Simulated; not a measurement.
# NO on Ta(110): change of the work function, part 2 of 5

How does NO on the longbridge site change the work function of Ta(110) as the layer fills?

Plane-wave DFT, LDA, built-in PAW (the session's first sound run).

So far, work function, upper face (eV): step 2 (the clean slab) 4.93.

## Step 3: The covered slab, k-mesh 6×6×1, coverage 0.25 ML

System of this step: NO/Ta(110). The cell holds 18 atoms: 16 Ta, 1 N and 1 O. Cell: a = 5.733 Å, b = 5.733 Å, c = 27.679 Å, α = 90.0°, β = 90.0°, γ = 70.5°. Vacuum lies along c.

The clean slab as it ended is repeated in the plane and the adsorbate is set on one face; the cell's size fixes the coverage, and the k-mesh shrinks with it to keep the sampling density about even. Adsorbate and upper layers relax, since the dipole depends on the height.

Contents of input.yaml:

```yaml
crystal:
  lattice:
    - [4.6810468914, -3.31, 0.0]
    - [4.6810468914, 3.31, 0.0]
    - [0.0, 0.0, 27.6785811066]
  atoms:
    - { symbol: Ta, position: [0.0, 0.0, 0.3251611766] }
    - { symbol: Ta, position: [0.25, 0.25, 0.4097219942] }
    - { symbol: Ta, position: [0.0, 0.0, 0.4910577851] }
    - { symbol: Ta, position: [0.25, 0.25, 0.5689129613] }
    - { symbol: Ta, position: [0.0, 0.5, 0.3251611766] }
    - { symbol: Ta, position: [0.25, 0.75, 0.4097219942] }
    - { symbol: Ta, position: [0.0, 0.5, 0.4910577851] }
    - { symbol: Ta, position: [0.25, 0.75, 0.5689129613] }
    - { symbol: Ta, position: [0.5, 0.0, 0.3251611766] }
    - { symbol: Ta, position: [0.75, 0.25, 0.4097219942] }
    - { symbol: Ta, position: [0.5, 0.0, 0.4910577851] }
    - { symbol: Ta, position: [0.75, 0.25, 0.5689129613] }
    - { symbol: Ta, position: [0.5, 0.5, 0.3251611766] }
    - { symbol: Ta, position: [0.75, 0.75, 0.4097219942] }
    - { symbol: Ta, position: [0.5, 0.5, 0.4910577851] }
    - { symbol: Ta, position: [0.75, 0.75, 0.5689129613] }
    - { symbol: "N", position: [0.0, 0.0, 0.6322065802] }
    - { symbol: O, position: [0.0, 0.0, 0.6748388234] }
kpoints:
  mp_grid: { grid: [6, 6, 1] }
hamiltonian:
  xc: lda
scf:
  occupations: { method: fermi_dirac, width: 0.1 }
  convergence: { dr2_threshold: 1.0e-08 }
efield:
  axis: 3
  dipole_correction: true
  ramp_position: 0.97
  ramp_width: 0.06
relax:
  f_tol: 0.02
  max_steps: 60
  constraints: [{ sites: [0, 1, 4, 5, 8, 9, 12, 13] }]
output:
  bader: true
  dos: { projected: true, e_range: [-8, 4] }
  write_potential: true
  write_density: true
  volumetric_format: npy
  elf: true
```

On the command line:

```sh
dft run input.yaml --threads 4 --pin off --max-ram 6144MiB --backend cpu --events-out ev --progress --plain --runs-dir out
```

Numbers of over 12 decimals in the logs are rounded to 6 here.

Log:

```text
[...]
Crystal: 18 atoms, lattice volume = 857.719 Å³
Basis set: ecut = 420 eV, 16785 PW (Γ)
Bands: 132, of which v1, the nominal top of the filled ones, is band 110 counted from 1 (109 counted from 0)
Symmetry: 4 space group operations
[...]
k-points: 13 of 36
[...]
SCF iter   1: F=—  HF=-155839.496836 eV  |F-HF|=—  |Δ(HF+E_count)|=         —  Δρ=1.56e-2  dr2=1.30e1  ethr=1.77e-3  p=-0.075 e·Å  D=-1.58e-2 V/Å  ΔV_dip=0.44 eV  dr2_dipole=2.53e-2  V_vac-E_F(+/−)=5.84/5.40 eV  ⟨swp⟩=10.2  Hψ=8964  notcnv=0
[...]
SCF iter  11: F=-155839.027666 eV  HF=-155839.027666 eV  |F-HF|=8.73e-11  |Δ(HF+E_count)|=   2.23e-8  Δρ=3.10e-7  dr2=1.56e-9  ethr=4.57e-12  p=-0.090 e·Å  D=-1.90e-2 V/Å  ΔV_dip=0.53 eV  dr2_dipole=3.21e-11  V_vac-E_F(+/−)=5.57/5.04 eV  ⟨swp⟩=13.2  Hψ=12127  notcnv=0
SCF 1 converged in 11 iterations: F = -155839.027666 eV  dr2 = 1.56e-9
[...]
relax step   1: F+E_penalty+E_count = -155839.02766587 eV  Δ(F+E_penalty+E_count) = +0.000e0 eV  max|allowed force component| = 3.769e0 eV/Å  Δτ_max = 0.0000 Å  (11 SCF iters, accepted)
[...]
SCF iter   1: F=—  HF=-155840.154547 eV  |F-HF|=—  |Δ(HF+E_count)|=         —  Δρ=1.67e-2  dr2=7.62e0  ethr=3.10e-3  p=-0.090 e·Å  D=-1.90e-2 V/Å  ΔV_dip=0.53 eV  dr2_dipole=1.89e0  V_vac-E_F(+/−)=5.58/5.05 eV  ⟨swp⟩=6.0  Hψ=4793  notcnv=0  defer=3
[...]
SCF iter  11: F=-155839.802398 eV  HF=-155839.802398 eV  |F-HF|=5.24e-10  |Δ(HF+E_count)|=   2.96e-8  Δρ=3.90e-7  dr2=4.27e-9  ethr=4.57e-12  p=-0.125 e·Å  D=-2.64e-2 V/Å  ΔV_dip=0.73 eV  dr2_dipole=2.44e-12  V_vac-E_F(+/−)=5.77/5.04 eV  ⟨swp⟩=14.2  Hψ=13005  notcnv=0
SCF 2 converged in 11 iterations: F = -155839.802398 eV  dr2 = 4.27e-9
[...]
relax step   2: F+E_penalty+E_count = -155839.80239849 eV  Δ(F+E_penalty+E_count) = -7.747e-1 eV  max|allowed force component| = 3.188e0 eV/Å  Δτ_max = 0.1948 Å  (11 SCF iters, accepted)
[...]
SCF iter  10: F=-155840.072478 eV  HF=-155840.072478 eV  |F-HF|=3.96e-9  |Δ(HF+E_count)|=   1.31e-8  Δρ=3.63e-7  dr2=1.94e-9  ethr=4.57e-12  p=-0.157 e·Å  D=-3.31e-2 V/Å  ΔV_dip=0.92 eV  dr2_dipole=2.36e-11  V_vac-E_F(+/−)=5.95/5.04 eV  ⟨swp⟩=13.2  Hψ=12665  notcnv=0
SCF 3 converged in 10 iterations: F = -155840.072478 eV  dr2 = 1.94e-9
relax step   3: F+E_penalty+E_count = -155840.07247826 eV  Δ(F+E_penalty+E_count) = -2.701e-1 eV  max|allowed force component| = 5.363e-1 eV/Å  Δτ_max = 0.1947 Å  (10 SCF iters, accepted)
[...]
relax step   4: F+E_penalty+E_count = -155840.14131395 eV  Δ(F+E_penalty+E_count) = -6.884e-2 eV  max|allowed force component| = 3.930e-1 eV/Å  Δτ_max = 0.1861 Å  (10 SCF iters, accepted)
[...]
relax step   5: F+E_penalty+E_count = -155840.14959322 eV  Δ(F+E_penalty+E_count) = -8.279e-3 eV  max|allowed force component| = 1.269e-1 eV/Å  Δτ_max = 0.0239 Å  (8 SCF iters, accepted)
[...]
relax step   6: F+E_penalty+E_count = -155840.14983494 eV  Δ(F+E_penalty+E_count) = -2.417e-4 eV  max|allowed force component| = 7.176e-2 eV/Å  Δτ_max = 0.0068 Å  (7 SCF iters, accepted)
SCF iter   1: F=—  HF=-155840.149982 eV  |F-HF|=—  |Δ(HF+E_count)|=         —  Δρ=2.96e-4  dr2=5.20e-4  ethr=4.76e-6  p=-0.162 e·Å  D=-3.42e-2 V/Å  ΔV_dip=0.95 eV  dr2_dipole=3.88e-5  V_vac-E_F(+/−)=5.99/5.04 eV  ⟨swp⟩=2.0  Hψ=2587  notcnv=0
[...]
SCF iter   7: F=-155840.149985 eV  HF=-155840.149985 eV  |F-HF|=4.51e-9  |Δ(HF+E_count)|=   2.53e-9  Δρ=2.49e-7  dr2=6.36e-10  ethr=4.57e-12  p=-0.163 e·Å  D=-3.43e-2 V/Å  ΔV_dip=0.95 eV  dr2_dipole=2.38e-14  V_vac-E_F(+/−)=5.99/5.04 eV  ⟨swp⟩=11.6  Hψ=12648  notcnv=0
SCF 7 converged in 7 iterations: F = -155840.149985 eV  dr2 = 6.36e-10
relax step   7: F+E_penalty+E_count = -155840.14998544 eV  Δ(F+E_penalty+E_count) = -1.505e-4 eV  max|allowed force component| = 2.755e-3 eV/Å  Δτ_max = 0.0041 Å  (7 SCF iters, accepted)
NSCF: frozen V_eff on 13 k-points
[...]
SCF converged after 7 iterations
Free energy (F): -155840.149985 eV
[...]
Internal energy: -155839.448471 eV  (E = F + TS)
E sigma→0 (E₀):  -155839.799228 eV
Entropy (-TS):   -0.701514 eV (-38.973 meV/atom)
Fermi energy:    2.847300 eV
Dipole field:    D = -0.034325 V/Å  (p = -0.162704 e·Å, saw-weighted, corrected)
Work function:   Φ+ = 5.9942 eV   Φ− = 5.0441 eV
[...]
--- Forces (eV/Å), atoms counted from 1 ---
  atom   1  Ta    -0.00000000    -0.00000000     0.98165235
  atom   2  Ta    -0.01656260    -0.00000000    -0.79967097
  atom   3  Ta    -0.00000000     0.00000000     0.00019493
  atom   4  Ta    -0.00077669    -0.00000000     0.00129410
  atom   5  Ta    -0.00000000    -0.00000000     0.92325591
  atom   6  Ta     0.00000000    -0.04690715    -1.06411917
  atom   7  Ta    -0.00000000    -0.00000000    -0.00275520
  atom   8  Ta     0.00000000     0.00092495    -0.00096163
  atom   9  Ta    -0.00000000     0.00000000     0.92325591
  atom  10  Ta     0.00000000     0.04690715    -1.06411917
  atom  11  Ta     0.00000000     0.00000000    -0.00275520
  atom  12  Ta    -0.00000000    -0.00092495    -0.00096163
  atom  13  Ta    -0.00000000     0.00000000     0.90498999
  atom  14  Ta     0.01656260     0.00000000    -0.79967097
  atom  15  Ta    -0.00000000    -0.00000000     0.00044320
  atom  16  Ta     0.00077669     0.00000000     0.00129410
  atom  17  N      0.00000000    -0.00000000    -0.00170431
  atom  18  O     -0.00000000     0.00000000     0.00207151
  max |Σ_I F_I| component: 1.73e-3 eV/Å
--- Band table (eV; the first three rows and the last of 13) ---
  k-point 0: bands = [... 106 lower, 3.0850, 3.2241, 3.2489, 3.3142, 3.3202, 3.5362, 3.7334, 4.1741, ... 18 higher]
  k-point 1: bands = [... 106 lower, 2.8870, 3.0563, 3.0912, 3.1428, 3.2873, 3.5530, 3.5971, 3.7265, ... 18 higher]
  k-point 2: bands = [... 106 lower, 2.5762, 2.6188, 2.7381, 2.8281, 2.8400, 2.9493, 2.9762, 3.0084, ... 18 higher]
  k-point 12: bands = [... 106 lower, 2.7610, 2.8667, 2.8772, 2.9495, 2.9849, 3.0481, 3.1710, 3.1892, ... 18 higher]
--- Relaxed structure (7 steps of the walk, 7 accepted, 0 SCFs on fresh bases) ---
  F+E_penalty+E_count = -155840.14998544 eV   max|allowed force component| = 2.755e-3 eV/Å
  atoms:
    - { symbol: Ta, position: [0.0, 0.0, 0.3251611766] }
    - { symbol: Ta, position: [0.250000, 0.250000, 0.4097219942] }
    - { symbol: Ta, position: [1.8985646424039494e-19, 1.8985646424039388e-19, 0.489901] }
    - { symbol: Ta, position: [0.242887, 0.242887, 0.570640] }
    - { symbol: Ta, position: [-2.7755575615628914e-17, 0.5, 0.3251611766] }
    - { symbol: Ta, position: [0.25, 0.750000, 0.4097219942] }
    - { symbol: Ta, position: [-2.7755575615628914e-17, 0.5, 0.492000] }
    - { symbol: Ta, position: [0.258842, 0.741158, 0.569678] }
    - { symbol: Ta, position: [0.5, -2.7755575615628914e-17, 0.3251611766] }
    - { symbol: Ta, position: [0.750000, 0.25, 0.4097219942] }
    - { symbol: Ta, position: [0.5, -2.7755575615628914e-17, 0.492000] }
    - { symbol: Ta, position: [0.741158, 0.258842, 0.569678] }
    - { symbol: Ta, position: [0.500000, 0.500000, 0.3251611766] }
    - { symbol: Ta, position: [0.750000, 0.750000, 0.4097219942] }
    - { symbol: Ta, position: [0.500000, 0.500000, 0.489996] }
    - { symbol: Ta, position: [0.757113, 0.757113, 0.570640] }
    - { symbol: N, position: [3.3406887913550538e-18, 3.340688791355047e-18, 0.611851] }
    - { symbol: O, position: [2.9079067157884237e-18, 2.9079067157884183e-18, 0.657120] }
--- Bader charges: 18 sites ---
  site symbol  charge [e]  shift [e]
     0     Ta     -0.0854     0.0000
     1     Ta      0.0989     0.0000
     2     Ta      0.1073     0.0000
     3     Ta      0.1152     0.0005
     4     Ta     -0.0937     0.0000
     5     Ta      0.0727     0.0000
     6     Ta      0.1107     0.0000
     7     Ta      0.2628     0.0004
     8     Ta     -0.0937     0.0000
     9     Ta      0.0727     0.0000
    10     Ta      0.1107     0.0000
    11     Ta      0.2628     0.0004
    12     Ta     -0.0827     0.0000
    13     Ta      0.0989     0.0000
    14     Ta      0.0385     0.0001
    15     Ta      0.1152     0.0005
    16      N     -0.6415     0.0039
    17      O     -0.4696     0.0039
  estimated error of the sums over rays = 7.4e-4 e
```

The job ended after 7.7 min (4 threads of Intel Xeon Platinum 8259CL at 2.50GHz (Skylake/Cascade Lake), shared host; peak memory 3.3 GiB; 29 min of CPU time).

This run has no spin polarisation although its electron count is odd.

Relaxation path:

```tsv
step	energy less that of the first step (eV)	largest force component (eV/Å)
1	0.0000	3.7692
2	-0.7747	3.1884
3	-1.0448	0.5363
4	-1.1136	0.3930
5	-1.1219	0.1269
6	-1.1222	0.0718
7	-1.1223	0.0028
```

The run keeps the 4 symmetry operations that it works with, so distortions that break them were not tested.

The atoms that moved most (Å):

```tsv
atom	dx	dy	dz	length
N17	0.000	0.000	-0.563	0.563
O18	0.000	0.000	-0.490	0.490
Ta4	-0.067	0.000	0.048	0.082
Ta16	0.067	0.000	0.048	0.082
Ta12	0.000	0.059	0.021	0.062
Ta8	0.000	-0.059	0.021	0.062
Ta3	0.000	0.000	-0.032	0.032
Ta15	0.000	0.000	-0.029	0.029
```

Final coordinates:

```cif
data_structure
_symmetry_space_group_name_H-M 'P 1'
_symmetry_Int_Tables_number 1
_cell_length_a 5.7331
_cell_length_b 5.7331
_cell_length_c 27.6786
_cell_angle_alpha 90.000
_cell_angle_beta 90.000
_cell_angle_gamma 70.529
_cell_volume 857.72
loop_
_atom_site_label
_atom_site_type_symbol
_atom_site_fract_x
_atom_site_fract_y
_atom_site_fract_z
_atom_site_occupancy
Ta1 Ta 0.00000 0.00000 0.32516 1
Ta2 Ta 0.25000 0.25000 0.40972 1
Ta3 Ta 0.00000 0.00000 0.48990 1
Ta4 Ta 0.24289 0.24289 0.57064 1
Ta5 Ta 0.00000 0.50000 0.32516 1
Ta6 Ta 0.25000 0.75000 0.40972 1
Ta7 Ta 0.00000 0.50000 0.49200 1
Ta8 Ta 0.25884 0.74116 0.56968 1
Ta9 Ta 0.50000 0.00000 0.32516 1
Ta10 Ta 0.75000 0.25000 0.40972 1
Ta11 Ta 0.50000 0.00000 0.49200 1
Ta12 Ta 0.74116 0.25884 0.56968 1
Ta13 Ta 0.50000 0.50000 0.32516 1
Ta14 Ta 0.75000 0.75000 0.40972 1
Ta15 Ta 0.50000 0.50000 0.49000 1
Ta16 Ta 0.75711 0.75711 0.57064 1
N17 N 0.00000 0.00000 0.61185 1
O18 O 0.00000 0.00000 0.65712 1
```

This step gave:

```
energy at zero smearing        : -155839.7992 eV
work function, upper face      : 5.994 eV
work function, lower face      : 5.044 eV
dipole along the normal        : -0.1627 e·Å
step between the vacuum levels : 0.9501 eV
```

Running mean over 2.341 Å of the planar mean; the ramp of the sawtooth is left out. Electron's electrostatic potential energy less the Fermi level against z:

```tsv
z (Å)	electron's electrostatic potential energy less the Fermi level (eV)
4	5.04
5	5.03
6	4.86
7	3.21
8	-4.95
9	-9.88
10	-9.81
11	-9.78
12	-10.4
13	-10.3
14	-10.4
15	-11.1
16	-10.5
17	-4.21
18	2.68
19	4.91
20	5.93
21	5.99
22	5.99
23	5.99
24	5.99
```

The density of states has structure finer than the step of the table below, so its rows give means over 0.25 eV, whole bins alone (the curve runs from -8 to 1.98 eV). Peaks (eV: height): -7.100: 33.6, -7.010: 43.6, -1.500: 43.7, -1.410: 33.4, -1.110: 35.5, -0.660: 33.6, -0.180: 32.8.

Table of density of states by energy, zero at the Fermi level; means over each step:

```tsv
energy (eV)	density of states (states/eV a cell)
-7.75	0.00352
-7.50	1.88
-7.25	8.36
-7.00	15.6
-6.75	1.11
-6.50	1.08
-6.25	1.07
-6.00	1.64
-5.75	2.33
-5.50	2.45
-5.25	2.21
-5.00	2.14
-4.75	4.57
-4.50	4.83
-4.25	8.43
-4.00	10.3
-3.75	9.87
-3.50	11.7
-3.25	15.3
-3.00	19.0
-2.75	12.8
-2.50	11.2
-2.25	9.27
-2.00	8.23
-1.75	14.7
-1.50	30.9
-1.25	26.5
-1.00	22.8
-0.75	24.7
-0.50	26.1
-0.25	24.8
0.00	21.0
0.25	17.5
0.50	11.0
0.75	9.44
1.00	10.7
1.25	10.7
1.50	10.5
1.75	10.6
```

Projected DOS per atom over height of the atomic layer and energy from the Fermi level. Layers: Ta4 Ta4 Ta4 Ta4 N O from below.

Values in states/eV, 22 rows by 6 columns, each cell a mean:
```
1.0 0.5 0.4 0.8 0.1 0.1
0.8 0.5 0.4 0.7 0.1 0.1
0.9 0.4 0.4 0.5 0.1 0.1
1.0 0.6 0.7 0.8 0.4 0.5
1.6 1.1 0.9 1.5 0.3 0.6
2.2 1.3 1.2 1.5 0.3 0.7
1.8 1.4 1.1 1.5 0.2 0.9
1.5 1.8 1.8 1.6 0.3 1.5
0.5 0.6 0.8 0.8 0.1 0.3
0.6 0.6 0.6 0.7 0.1 0.2
0.8 0.9 0.9 0.7 0.0 0.2
0.8 1.0 1.1 0.9 0.0 0.3
0.5 0.8 0.8 0.5 0.0 0.1
0.4 0.7 0.7 0.4 0.0 0.1
0.3 0.3 0.3 0.2 0.0 0.1
0.1 0.2 0.2 0.1 0.0 0.0
0.2 0.1 0.2 0.1 0.0 0.0
0.1 0.1 0.1 0.0 0.0 0.1
0.0 0.1 0.1 0.0 0.1 0.1
0.0 0.1 0.1 0.2 3.2 2.1
0.0 0.0 0.1 0.3 2.3 3.0
0.0 0.0 0.0 0.0 0.0 0.0
```
Columns: height of the atomic layer (Å) from 9 to 18.2 (not evenly spaced); rows upwards: energy from the Fermi level (eV) from -7.96 to 1.95.

Electrostatic potential energy in the ca plane at fractional y = 0.000, with atoms of Ta and N and O within 0.2 Å of it. With pseudopotentials it is smooth inside the atoms' cores, unlike the true potential.

Values in eV, 8 rows by 16 columns, each cell a mean:
```
-43 -20   4   3 -18 -45  -4   2 -27 -23  -8   9   9   9   9   9
 -5   1   3   2   1  -5   3   1   3   6   8   9   9   9   9   9
-12  -3   3   2  -1 -13   1   1   4   7   8   9   9   9   9   9
-52 -26   4   4 -19 -55  -8   4   6   7   8   9   9   9   9   9
-44 -21   4   4 -15 -46  -6   3   5   7   8   9   9   9   9   9
 -5   1   3   2   2  -5   3   0   4   7   8   9   9   9   9   9
-12  -3   3   2  -2 -13   2   1   0   3   7   9   9   9   9   9
-52 -26   4   4 -23 -54  -6   2 -40 -36 -16   9   9   9   9   9
```
Columns run along c (16.0 Å, from fractional 0.30 to 0.88 of the cell; values clipped at the 3rd and 97th percentile), rows up along a (5.7 Å). Atoms in or near the plane, at fractional coordinates: Ta at (0.33, 0.00), Ta at (0.49, 0.00), Ta at (0.33, 0.50), Ta at (0.49, 0.50), N at (0.61, 0.00), O at (0.66, 0.00).

ELF in the ca plane at fractional y = 0.000, with atoms of Ta and N and O within 0.2 Å of it. It is the smooth field of the valence electrons, not physical close to the nuclei.

Ten even steps from '0' (0.00) to '9' (0.85), each cell a mean:
```
73454454376475243268568789830000000000000000
43553344347763353258965899730000000000000000
34543345433323554335631477410000000000000000
45543346653334554333310122100000000000000000
34543345532323454334320000000000000000000000
43554345336763344344441000000000000000000000
73454454267476345445553100000000000000000000
73465454376166345445653100000000000000000000
53554444257775244445542100000000000000000000
33543345424542354334431000000000000000000000
45543345643234554333310001000000000000000000
45543345543234554334421245310000000000000000
33543345324532454247853698620000000000000000
63454454258774343269877899730000000000000000
73454454374166343267248469840000000000000000
```
Columns run along c (16.0 Å, from fractional 0.35 to 0.92 of the cell), rows up along a (5.7 Å). Atoms in or near the plane, at fractional coordinates: Ta at (0.49, 0.00), Ta at (0.49, 0.50), N at (0.61, 0.00), O at (0.66, 0.00).

Valence density in the ca plane at fractional y = 0.000, with atoms of Ta and N and O within 0.2 Å of it. It is the smooth field of the valence electrons, not physical close to the nuclei.

Ten steps, logarithmic in the rise over the least value, from '0' (0.0 e/Å³) to '9' (6.5 e/Å³), each cell a mean:
```
75333333579986433357887997410000000000000000
54333333457875333345655665200000000000000000
33333333334543333333332332100000000000000000
33333333333333333333211110000000000000000000
43333333334543333332210000000000000000000000
64333333357875333332210000000000000000000000
75333333478987433322110000000000000000000000
85333333479897433322110000000000000000000000
74333333468886433332110000000000000000000000
43333333346664333332210000000000000000000000
33333333333433333333210000000000000000000000
33333333333433333333321111000000000000000000
43333333346654333344544443100000000000000000
74333333478886333356776886310000000000000000
85333333589887433358888998410000000000000000
```
Columns run along c (16.0 Å, from fractional 0.35 to 0.92 of the cell), rows up along a (5.7 Å). Atoms in or near the plane, at fractional coordinates: Ta at (0.49, 0.00), Ta at (0.49, 0.50), N at (0.61, 0.00), O at (0.66, 0.00).

The relaxation took 7 steps and lowered the energy by 1.1 eV; the largest force on the free atoms ends at 0.0028 eV/Å.

By hand: a sheet of dipoles makes a step −p/(ε₀A) in the electron's potential. With e/ε₀ = 180.95 V·Å, p = -0.1627 e·Å and A = 30.99 Å², that is −180.95 × (-0.1627) / 30.99 = +0.950 eV, and the two vacuum levels of the run differ by +0.950 eV.

The covered face has 5.99 eV, +1.06 eV against the clean one; the bare back face has moved by -0.01 eV, a measure of how thin the slab is.

[end of part 2 of 5]

[Logs are printed without paths, hosts, clocks, repeated set-up lines and the standing remarks that a program may print on its own settings, such as how far it seeks lower states.]

[Hosts, paths, dates, database ids (printed as entryN), source tags and the programs' standing remarks are cut or masked in the printed files.]

[Maps of the electrostatic potential energy from the program leave out the sawtooth potential of an applied field or a dipole correction, so their vacuum need not be flat; planar profiles and work functions include it.]

[The density of states shown here was stored with 400 of the rows of the run's finer table, so its peaks can read low, often by over a quarter, or be missed, and its means over a window can be off by a tenth or more.]
